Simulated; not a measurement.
# Simulated STM of V(100)-(3x1) missing row, part 3 of 3

Wanted: filled- and empty-state images of V(100)-(3x1) missing row.

Plane-wave DFT, PBEsol, built-in PAW (the session's first sound run).

So far, work function, upper face (eV): step 2 (relaxation) 3.74.

### Step 3. Band densities for the images (continued)

Level of this step: plane-wave DFT, PBEsol, built-in PAW; Tersoff-Hamann images.

Band density in the ca plane at fractional y = 0.000, with atoms of V within 0.2 Å of it.

Ten steps, logarithmic in the rise over the least value, from '0' (0.0 Å⁻³) to '9' (1.2 Å⁻³), each cell a mean:
```
00000000001236887533247763234788631100000000
00000000001234565432344432234564321000000000
00000000001122333222333222234442211000000000
00000000001112222212222222233332110000000000
00000000001122232211222222333322100000000000
00000000001123444322233233332221100000000000
00000000001235776432246764322211000000000000
00000000001246998642247973222111000000000000
00000000001246897532247874322111000000000000
00000000001234565332245454332211000000000000
00000000001122333222233223332221100000000000
00000000001112222211222222233332110000000000
00000000001122222222232222233432110000000000
00000000001123444322333222234543221000000000
00000000001235776533346653224676531000000000
00000000001246898642247862234799631100000000
00000000001236887532247763235798521000000000
00000000001224565432334443234566421000000000
00000000001122333222222222222233311000000000
00000000001122232211222222222222211000000000
00000000001122333212222222222223211000000000
00000000001123444322333333233345321000000000
00000000001235776432345653235687421000000000
00000000001246898642247862235899631000000000
```
Columns run along c (16.0 Å, from fractional 0.13 to 0.83 of the cell), rows up along a (9.1 Å). Atoms in or near the plane, at fractional coordinates: V at (0.37, 0.00), V at (0.37, 0.33), V at (0.37, 0.67), V at (0.49, 0.00), V at (0.49, 0.33), V at (0.50, 0.67), V at (0.61, 0.00), V at (0.61, 0.33).

Band density in the ca plane at fractional y = 0.000, with atoms of V within 0.2 Å of it.

Ten steps, logarithmic in the rise over the least value, from '0' (0.0 Å⁻³) to '9' (2.3 Å⁻³), each cell a mean:
```
00000000001136897533358863345788531000000000
00000000000124565433345543334555321000000000
00000000000122333333333333334443211000000000
00000000000112233322333223333332110000000000
00000000000112333322333233333322110000000000
00000000000123454433344344332221100000000000
00000000001135786532346774332211100000000000
00000000001136998532248984332211000000000000
00000000001136897532247874332211000000000000
00000000000124565433345554332221100000000000
00000000000122334332333333332221100000000000
00000000000112233322333223333322110000000000
00000000000112333332333223333332210000000000
00000000000123444433344333334443321000000000
00000000001135786533357763335677521000000000
00000000001136998533258973335899631000000000
00000000001136897533357863335798531000000000
00000000000124665433345553334566421000000000
00000000000122333333333333333333211000000000
00000000000112233322333332223322211000000000
00000000000112333333333333223332211000000000
00000000000123444433344343334444321000000000
00000000000135776533346763335687521000000000
00000000001136998533258973335899631000000000
```
Columns run along c (16.0 Å, from fractional 0.13 to 0.83 of the cell), rows up along a (9.1 Å). Atoms in or near the plane, at fractional coordinates: V at (0.37, 0.00), V at (0.37, 0.33), V at (0.37, 0.67), V at (0.49, 0.00), V at (0.49, 0.33), V at (0.50, 0.67), V at (0.61, 0.00), V at (0.61, 0.33).

By hand: a state at energy E under a flat barrier decays with κ = 0.512 √(barrier in eV) Å⁻¹. For the window at +0.2 V the mean barrier is 3.73 − (+0.10) = 3.63 eV, so κ = 0.98 Å⁻¹ for states at the zone centre; the fit gives 0.96 Å⁻¹. The two agree.

Over the biases and setpoints the corrugation runs from 0.54 to 1.4 Å.

### Step 4. Another functional: hamiltonian.xc = "pbe"

This step: plane-wave DFT, PBE, built-in PAW; Tersoff-Hamann images, but for the change named below.

The geometry is kept and the functional is PBE; other changes against the main runs: but for the change named below files.

The input, input.yaml:

```yaml
crystal:
  lattice:
    - [9.06, 0.0, 0.0]
    - [0.0, 3.02, 0.0]
    - [0.0, 0.0, 23.04]
  atoms:
    - { symbol: V, position: [1.7e-09, 0.0, 0.3689236111] }
    - { symbol: V, position: [0.3333333317, 0.0, 0.3689236111] }
    - { symbol: V, position: [0.6666666667, 0.0, 0.3689236111] }
    - { symbol: V, position: [0.1666666667, 0.5, 0.4344618056] }
    - { symbol: V, position: [0.5000000017, 0.5, 0.4344618056] }
    - { symbol: V, position: [0.8333333317, 0.5, 0.4344618056] }
    - { symbol: V, position: [-0.0004298374, 0.0, 0.4940289761] }
    - { symbol: V, position: [0.3337631708, 0.0, 0.4940289761] }
    - { symbol: V, position: [0.6666666667, 0.0, 0.4979976471] }
    - { symbol: V, position: [0.1666666667, 0.5, 0.5574272955] }
    - { symbol: V, position: [0.495511854, 0.5, 0.5607783923] }
    - { symbol: V, position: [0.8378214793, 0.5, 0.5607783923] }
    - { symbol: V, position: [0.0039858994, 0.0, 0.6118147526] }
    - { symbol: V, position: [0.3293474339, 0.0, 0.6118147526] }
kpoints:
  mp_grid: { grid: [8, 20, 1] }
hamiltonian:
  xc: pbe
scf:
  occupations: { method: fermi_dirac, width: 0.05 }
  convergence: { dr2_threshold: 1.0e-09 }
  n_extra_bands: 28
efield:
  axis: 3
  dipole_correction: true
  ramp_position: 0.97
  ramp_width: 0.06
output:
  band_densities: [{ e_range: [-0.7, 0] }, { e_range: [0, 0.7] }]
  write_potential: true
  write_density: true
  volumetric_format: npy
```

The run is started by

```
$ dft run input.yaml --threads 4 --pin off --max-ram 6144MiB --backend cpu --events-out ev --progress --plain --runs-dir out
```

Numbers of over 12 decimals in the logs are rounded to 6 here.

The log of the run:

```text
[...]
Crystal: 14 atoms, lattice volume = 630.402 Å³
Basis set: ecut = 420 eV, 12213 PW (Γ)
Bands: 119, of which v1, the nominal top of the filled ones, is band 91 counted from 1 (90 counted from 0)
Symmetry: 4 space group operations
[...]
k-points: 55 of 160
[...]
SCF iter   1: F=—  HF=-40764.745571 eV  |F-HF|=—  |Δ(HF+E_count)|=         —  Δρ=2.06e-2  dr2=1.77e1  ethr=1.77e-3  p=0.042 e·Å  D=1.19e-2 V/Å  ΔV_dip=-0.27 eV  dr2_dipole=5.15e0  V_vac-E_F(+/−)=3.56/3.84 eV  ⟨swp⟩=9.7  Hψ=29721  notcnv=0  defer=52
[...]
SCF iter  13: F=-40764.455959 eV  HF=-40764.455959 eV  |F-HF|=4.22e-10  |Δ(HF+E_count)|=   1.31e-9  Δρ=2.61e-7  dr2=8.52e-10  ethr=1.00e-12  p=0.030 e·Å  D=8.74e-3 V/Å  ΔV_dip=-0.20 eV  dr2_dipole=4.17e-12  V_vac-E_F(+/−)=3.66/3.86 eV  ⟨swp⟩=13.8  Hψ=24811  notcnv=0
SCF 1 converged in 13 iterations: F = -40764.455959 eV  dr2 = 8.52e-10
[...]
SCF converged after 13 iterations
Free energy (F): -40764.455959 eV
[...]
Internal energy: -40764.296913 eV  (E = F + TS)
E sigma→0 (E₀):  -40764.376436 eV
Entropy (-TS):   -0.159046 eV (-11.360 meV/atom)
Fermi energy:    2.506261 eV
Dipole field:    D = 0.008736 V/Å  (p = 0.030436 e·Å, saw-weighted, corrected)
Work function:   Φ+ = 3.6553 eV   Φ− = 3.8566 eV
[...]
--- Band table (eV; the first three rows and the last of 55) ---
  k-point 0: bands = [... 87 lower, 2.4639, 2.5174, 2.5682, 2.6288, 2.7254, 2.7678, 2.8366, 2.8767, ... 24 higher]
  k-point 1: bands = [... 87 lower, 2.4736, 2.4946, 2.5490, 2.6387, 2.6908, 2.7235, 2.7785, 2.8502, ... 24 higher]
  k-point 2: bands = [... 87 lower, 2.4341, 2.4521, 2.5024, 2.5610, 2.6603, 2.6645, 2.7343, 2.8205, ... 24 higher]
  k-point 54: bands = [... 87 lower, 2.3695, 2.3753, 2.4124, 2.5660, 2.5663, 2.7444, 2.7935, 2.9139, ... 24 higher]
--- Band densities, each state counted as filled ---
  window                                       electrons  max residual (eV)  cut levels
  e_range: [-0.7, 0]                           16.012500             5.0e-6           0
  e_range: [0, 0.7]                            16.437500             4.9e-4           0
```

Wall time 2.1 min (4 threads of Intel Xeon Platinum 8488C (Sapphire Rapids), shared host); peak memory 4.8 GiB; 8.1 min of CPU time.

This step gave:

```
energy at zero smearing        : -40764.3764 eV
work function, upper face      : 3.655 eV
work function, lower face      : 3.857 eV
dipole along the normal        : 0.03044 e·Å
decay constant at -0.7 V       : 1.031 Å⁻¹
decay constant at +0.7 V       : 0.9074 Å⁻¹
step between the vacuum levels : -0.2013 eV
```

Tip height over the top atom over a1 and a2. Constant current at the density 1.052e-03 e/Å^3, sample bias -0.7 V.

Ten even steps from '0' (1.67 Å) to '9' (2.72 Å):
```
9988889998753100246889
9988889998753100246899
9998889998753100246899
9998899998753100246899
9998899998753100246899
9999999998753100246899
9999999998763100257899
9999999999763100257899
9999999999764100257899
9999999999864100357899
9999999999864101357899
9999999999864101357899
9999999999864101357899
9999999999864100357899
9999999999764100257899
9999999999763100257899
9999999998763100257899
9999999998753100246899
9998899998753100246899
9998899998753100246899
9998889998753100246899
9988889998753100246899
9988889998753100246889
9988889998753100246789
```
Columns: a1 from 0 to 0.984; rows upwards: a2 from 0 to 0.958.

The work function comes to 3.66 eV, -0.07 eV from the first level.

### Step 5. Another functional: hamiltonian.xc = "lda"

This step: plane-wave DFT, LDA, built-in PAW; Tersoff-Hamann images, but for the change named below.

The geometry is kept and the functional is LDA; other changes against the main runs: but for the change named below files.

input.yaml, as its differences from that of step 4:

```diff
@@ -23,3 +23,3 @@
 hamiltonian:
-  xc: pbe
+  xc: lda
 scf:
```

The log of the run:

```text
[...]
Crystal: 14 atoms, lattice volume = 630.402 Å³
Basis set: ecut = 420 eV, 12213 PW (Γ)
Bands: 119, of which v1, the nominal top of the filled ones, is band 91 counted from 1 (90 counted from 0)
Symmetry: 4 space group operations
[...]
k-points: 55 of 160
[...]
SCF iter   1: F=—  HF=-40035.306675 eV  |F-HF|=—  |Δ(HF+E_count)|=         —  Δρ=2.05e-2  dr2=1.74e1  ethr=1.77e-3  p=0.042 e·Å  D=1.19e-2 V/Å  ΔV_dip=-0.27 eV  dr2_dipole=5.16e0  V_vac-E_F(+/−)=3.87/4.15 eV  ⟨swp⟩=10.1  Hψ=30134  notcnv=0  defer=41
[...]
SCF iter  13: F=-40035.003896 eV  HF=-40035.003896 eV  |F-HF|=1.30e-9  |Δ(HF+E_count)|=   5.39e-9  Δρ=1.85e-7  dr2=2.22e-10  ethr=1.00e-12  p=0.025 e·Å  D=7.13e-3 V/Å  ΔV_dip=-0.16 eV  dr2_dipole=1.19e-11  V_vac-E_F(+/−)=3.93/4.09 eV  ⟨swp⟩=14.2  Hψ=19686  notcnv=0
SCF 1 converged in 13 iterations: F = -40035.003896 eV  dr2 = 2.22e-10
[...]
SCF converged after 13 iterations
Free energy (F): -40035.003896 eV
[...]
Internal energy: -40034.839531 eV  (E = F + TS)
E sigma→0 (E₀):  -40034.921714 eV
Entropy (-TS):   -0.164365 eV (-11.740 meV/atom)
Fermi energy:    2.225975 eV
Dipole field:    D = 0.007130 V/Å  (p = 0.024840 e·Å, saw-weighted, corrected)
Work function:   Φ+ = 3.9291 eV   Φ− = 4.0934 eV
[...]
--- Band table (eV; the first three rows and the last of 55) ---
  k-point 0: bands = [... 87 lower, 2.1743, 2.2410, 2.2760, 2.3359, 2.4349, 2.4734, 2.5584, 2.5808, ... 24 higher]
  k-point 1: bands = [... 87 lower, 2.1860, 2.2164, 2.2593, 2.3459, 2.3967, 2.4338, 2.4850, 2.5658, ... 24 higher]
  k-point 2: bands = [... 87 lower, 2.1527, 2.1583, 2.2167, 2.2717, 2.3691, 2.3728, 2.4460, 2.5351, ... 24 higher]
  k-point 54: bands = [... 87 lower, 2.1030, 2.1124, 2.1582, 2.2849, 2.2992, 2.4522, 2.5255, 2.6276, ... 24 higher]
--- Band densities, each state counted as filled ---
  window                                       electrons  max residual (eV)  cut levels
  e_range: [-0.7, 0]                           16.337500             4.8e-6           0
  e_range: [0, 0.7]                            16.450000             4.9e-4           0
```

The job ended after 2.1 min (4 threads; peak memory 4.8 GiB).

Numbers from this step:

- energy at zero smearing: -40034.9217 eV
- work function, upper face: 3.929 eV
- work function, lower face: 4.093 eV
- dipole along the normal: 0.02484 e·Å
- decay constant at -0.7 V: 1.076 Å⁻¹
- decay constant at +0.7 V: 0.9595 Å⁻¹
- step between the vacuum levels: -0.1643 eV

Tip height over the top atom over a1 and a2. Constant current at the density 1.067e-03 e/Å^3, sample bias -0.7 V.

Ten even steps from '0' (1.68 Å) to '9' (2.71 Å):
```
9998899998753100246899
9998899998753100246899
9998899998753100246899
9999899998753100246899
9999999998753100246899
9999999998753100246899
9999999998753100257899
9999999999763100257899
9999999999763100257899
9999999999764100257899
9999999999764100357899
9999999999764101357899
9999999999764100357899
9999999999764100257899
9999999999763100257899
9999999999763100257899
9999999998753100257899
9999999998753100246899
9999999998753100246899
9999899998753100246899
9998899998753100246899
9998899998753100246899
9998899998753100246899
9998899998753100246899
```
Columns: a1 from 0 to 0.984; rows upwards: a2 from 0 to 0.958.

The work function comes to 3.93 eV, +0.20 eV from the first level.

### Step 6. The same run with other settings

This step: plane-wave DFT, PBEsol, built-in PAW; Tersoff-Hamann images.

A run with a changed input: it repeats the earlier run that gave the images with kpoints.mp_grid.grid from [8, 20, 1] to [2, 5, 1]; its output block differs too.

input.yaml, as its differences from that of step 5:

```diff
@@ -21,5 +21,5 @@
 kpoints:
-  mp_grid: { grid: [8, 20, 1] }
+  mp_grid: { grid: [2, 5, 1] }
 hamiltonian:
-  xc: lda
+  xc: pbesol
 scf:
```

The log of the run:

```text
[...]
Crystal: 14 atoms, lattice volume = 630.402 Å³
Basis set: ecut = 420 eV, 12213 PW (Γ)
Bands: 119, of which v1, the nominal top of the filled ones, is band 91 counted from 1 (90 counted from 0)
Symmetry: 4 space group operations
[...]
k-points: 6 of 10
[...]
SCF iter   1: F=—  HF=-40383.870954 eV  |F-HF|=—  |Δ(HF+E_count)|=         —  Δρ=1.97e-2  dr2=1.58e1  ethr=1.77e-3  p=0.042 e·Å  D=1.19e-2 V/Å  ΔV_dip=-0.27 eV  dr2_dipole=4.84e0  V_vac-E_F(+/−)=3.62/3.89 eV  ⟨swp⟩=10.8  Hψ=3357  notcnv=0  defer=4
[...]
SCF iter  13: F=-40383.574745 eV  HF=-40383.574745 eV  |F-HF|=1.08e-9  |Δ(HF+E_count)|=   1.91e-9  Δρ=2.76e-7  dr2=4.35e-10  ethr=1.00e-12  p=0.027 e·Å  D=7.81e-3 V/Å  ΔV_dip=-0.18 eV  dr2_dipole=3.62e-12  V_vac-E_F(+/−)=3.73/3.91 eV  ⟨swp⟩=12.3  Hψ=2508  notcnv=0
SCF 1 converged in 13 iterations: F = -40383.574745 eV  dr2 = 4.35e-10
[...]
SCF converged after 13 iterations
Free energy (F): -40383.574745 eV
[...]
Internal energy: -40383.414904 eV  (E = F + TS)
E sigma→0 (E₀):  -40383.494825 eV
Entropy (-TS):   -0.159841 eV (-11.417 meV/atom)
Fermi energy:    2.418132 eV
Dipole field:    D = 0.007809 V/Å  (p = 0.027205 e·Å, saw-weighted, corrected)
Work function:   Φ+ = 3.7333 eV   Φ− = 3.9132 eV
[...]
--- Band table (eV; the first three rows and the last of 6) ---
  k-point 0: bands = [... 87 lower, 2.3667, 2.4326, 2.4749, 2.5314, 2.6448, 2.6871, 2.7452, 2.7926, ... 24 higher]
  k-point 1: bands = [... 87 lower, 1.9685, 2.1472, 2.2756, 2.3837, 2.3984, 2.5092, 2.6012, 2.6908, ... 24 higher]
  k-point 2: bands = [... 87 lower, 1.9383, 2.0105, 2.1147, 2.1319, 2.3313, 2.6306, 2.6829, 2.8779, ... 24 higher]
  k-point 5: bands = [... 87 lower, 2.1022, 2.1783, 2.2222, 2.2807, 2.4023, 2.5719, 2.5728, 2.6766, ... 24 higher]
--- Band densities, each state counted as filled ---
  window                                       electrons  max residual (eV)  cut levels
  e_range: [-0.7, 0]                           16.400000             3.7e-6           0
  e_range: [0, 0.7]                            17.400000             9.5e-5           0
```

The job ended after 15 s (4 threads; peak memory 1.8 GiB; 56 s of CPU time).

| quantity | this run | earlier run | difference |
| --- | --- | --- | --- |
| work function, upper face (eV) | 3.733 | 3.727 | 0.0060 |
| work function, lower face (eV) | 3.913 | 3.930 | -0.017 |
| dipole along the normal (e·Å) | 0.02721 | 0.03064 | -0.0034 |
| decay constant at -0.7 V (Å⁻¹) | 1.054 | 1.049 | 0.0044 |
| corrugation at -0.7 V, setpoint from 2.5 Å (Å) | 1.030 | 1.032 | -0.0013 |
| decay constant at +0.7 V (Å⁻¹) | 0.9253 | 0.9276 | -0.0023 |

What moves beyond 0.01 in its unit (for the dipole 0.5 % and 5e-5 e·Å, for corrugations under 0.1 Å a tenth of their size): dipole along the normal (-0.00343 e·Å) and work function, lower face (-0.0167 eV).

The change shows in the results, which are not taken further.

### Step 7. The same run with other settings

This step: plane-wave DFT, PBEsol, built-in PAW; Tersoff-Hamann images, but for the change named below.

Another changed input: it repeats the earlier run that gave the images with kpoints.mp_grid.grid from [8, 20, 1] to [3, 7, 1] and hamiltonian.pseudopotentials to kind: nc, accuracy: standard; its output block differs too.

input.yaml, as its differences from that of step 6:

```diff
@@ -21,5 +21,6 @@
 kpoints:
-  mp_grid: { grid: [2, 5, 1] }
+  mp_grid: { grid: [3, 7, 1] }
 hamiltonian:
   xc: pbesol
+  pseudopotentials: { kind: nc, accuracy: standard }
 scf:
```

The log of the run:

```text
[...]
Crystal: 14 atoms, lattice volume = 630.402 Å³
Basis set: ecut = 1142.878222 eV, 55323 PW (Γ)
Bands: 119, of which v1, the nominal top of the filled ones, is band 91 counted from 1 (90 counted from 0)
Symmetry: 4 space group operations
[...]
k-points: 8 of 21
[...]
SCF iter   1: F=—  HF=-28098.221741 eV  |F-HF|=—  |Δ(HF+E_count)|=         —  Δρ=9.34e-2  dr2=3.17e2  ethr=3.10e-3  p=-0.000 e·Å  D=-2.53e-9 V/Å  ΔV_dip=0.00 eV  dr2_dipole=1.12e1  V_vac-E_F(+/−)=9.04/9.04 eV  ⟨swp⟩=14.0  Hψ=6458  notcnv=0  defer=2
[...]
SCF iter  16: F=-28074.930947 eV  HF=-28074.930947 eV  |F-HF|=2.40e-10  |Δ(HF+E_count)|=   2.28e-9  Δρ=2.07e-7  dr2=3.42e-10  ethr=1.00e-12  p=0.032 e·Å  D=9.17e-3 V/Å  ΔV_dip=-0.21 eV  dr2_dipole=2.07e-11  V_vac-E_F(+/−)=3.73/3.94 eV  ⟨swp⟩=48.4  Hψ=11107  notcnv=0
SCF 1 converged in 16 iterations: F = -28074.930947 eV  dr2 = 3.42e-10
WARN: The input density's exchange-correlation potential varies sharply where the density is thin. Do not read a vacuum level from v_tot or v_xc, or from such a field of the output density. On a cell that repeats whose density bears no net charge and no dipole along the vacuum's axis use v_es (v_loc + v_h of the components); under efield.dipole_correction with no amplitude use v_es + v_field, which holds any external [...]
SCF converged after 16 iterations
Free energy (F): -28074.930947 eV
[...]
Internal energy: -28074.767570 eV  (E = F + TS)
E sigma→0 (E₀):  -28074.849259 eV
Entropy (-TS):   -0.163377 eV (-11.670 meV/atom)
Fermi energy:    2.444825 eV
Dipole field:    D = 0.009165 V/Å  (p = 0.031929 e·Å, saw-weighted, corrected)
Work function:   Φ+ = 3.7328 eV   Φ− = 3.9439 eV
[...]
--- Band table (eV; the first three rows and the last of 8) ---
  k-point 0: bands = [... 87 lower, 2.4181, 2.4639, 2.5125, 2.5727, 2.6701, 2.7107, 2.7774, 2.8221, ... 24 higher]
  k-point 1: bands = [... 87 lower, 2.2158, 2.2944, 2.4299, 2.4879, 2.5323, 2.6014, 2.6531, 2.7000, ... 24 higher]
  k-point 2: bands = [... 87 lower, 1.9683, 2.0574, 2.1745, 2.2378, 2.2989, 2.4816, 2.6304, 2.6430, ... 24 higher]
  k-point 7: bands = [... 87 lower, 2.1097, 2.2395, 2.3139, 2.3329, 2.4627, 2.6615, 2.7121, 2.8218, ... 24 higher]
--- Band densities, each state counted as filled ---
  window                                       electrons  max residual (eV)  cut levels
  e_range: [-0.7, 0]                           15.809524             4.5e-6           0
  e_range: [0, 0.7]                            16.380952             3.4e-4           0
```

Elapsed: 2.6 min, on 4 threads; peak memory 4.7 GiB; 10 min of CPU time.

| quantity | this run | earlier run | difference |
| --- | --- | --- | --- |
| work function, upper face (eV) | 3.733 | 3.727 | 0.0055 |
| work function, lower face (eV) | 3.944 | 3.930 | 0.014 |
| dipole along the normal (e·Å) | 0.03193 | 0.03064 | 0.0013 |
| decay constant at -0.7 V (Å⁻¹) | 1.055 | 1.049 | 0.0054 |
| corrugation at -0.7 V, setpoint from 2.5 Å (Å) | 0.9987 | 1.032 | -0.033 |
| decay constant at +0.7 V (Å⁻¹) | 0.9187 | 0.9276 | -0.0088 |

What moves beyond 0.01 in its unit (for the dipole 0.5 % and 5e-5 e·Å, for corrugations under 0.1 Å a tenth of their size): dipole along the normal (+0.00129 e·Å), corrugation at -0.7 V, setpoint from 2.5 Å (-0.0329 Å) and work function, lower face (+0.0141 eV).

The change shows in the results, which are not taken further.

### Step 8. Summary of results

| Item | Value |
| --- | --- |
| work function | 3.73 eV |
| filled states, sample bias -0.2 V, setpoint the mean density at 4 Å | corrugation 0.80 Å, highest over V |
| filled states, sample bias -0.7 V, setpoint the mean density at 2.5 Å | corrugation 1.0 Å, highest 1.5 Å off the nearest upper atom (V) |
| filled states, sample bias -0.7 V, setpoint the mean density at 4 Å | corrugation 0.69 Å, highest over V |
| filled states, sample bias -1.5 V, setpoint the mean density at 2.5 Å | corrugation 0.71 Å, highest 0.9 Å off the nearest upper atom (V) |
| filled states, sample bias -1.5 V, setpoint the mean density at 4 Å | corrugation 0.54 Å, highest over V |
| empty states, sample bias +0.2 V, setpoint the mean density at 4 Å | corrugation 0.79 Å, highest over V |
| empty states, sample bias +0.7 V, setpoint the mean density at 4 Å | corrugation 1.4 Å, highest 1.5 Å off the nearest upper atom (V) |
| empty states, sample bias +1.5 V, setpoint the mean density at 4 Å | corrugation 1.1 Å, highest 1.5 Å off the nearest upper atom (V) |

What this shows: The bright spots lie over V or, by bias and height, over a site between the upper atoms or, by bias and height, over a point to the side of V in the filled states and over V or, by bias and height, over a site between the upper atoms in the empty states, with corrugations from 0.54 to 1.4 Å. Between 3 and 5 Å the density falls as exp(−2κz) with κ from 0.90 to 1.08 Å⁻¹, so the current drops by a factor of 6.1 to 8.6 per ångström. The Tersoff-Hamann model takes an s-wave tip and leaves out forces between tip and sample. Images nearer than 3 Å are at the edge of what it can describe. The in-plane cell was held at the value typed in, not relaxed. The main runs have no spin polarisation; a magnetic state could lie lower and would change these results.

[Logs are printed without paths, hosts, clocks, repeated set-up lines and the standing remarks that a program may print on its own settings, such as how far it seeks lower states.]

[Hosts, paths, dates, database ids (printed as entryN), source tags and the programs' standing remarks are cut or masked in the printed files.]
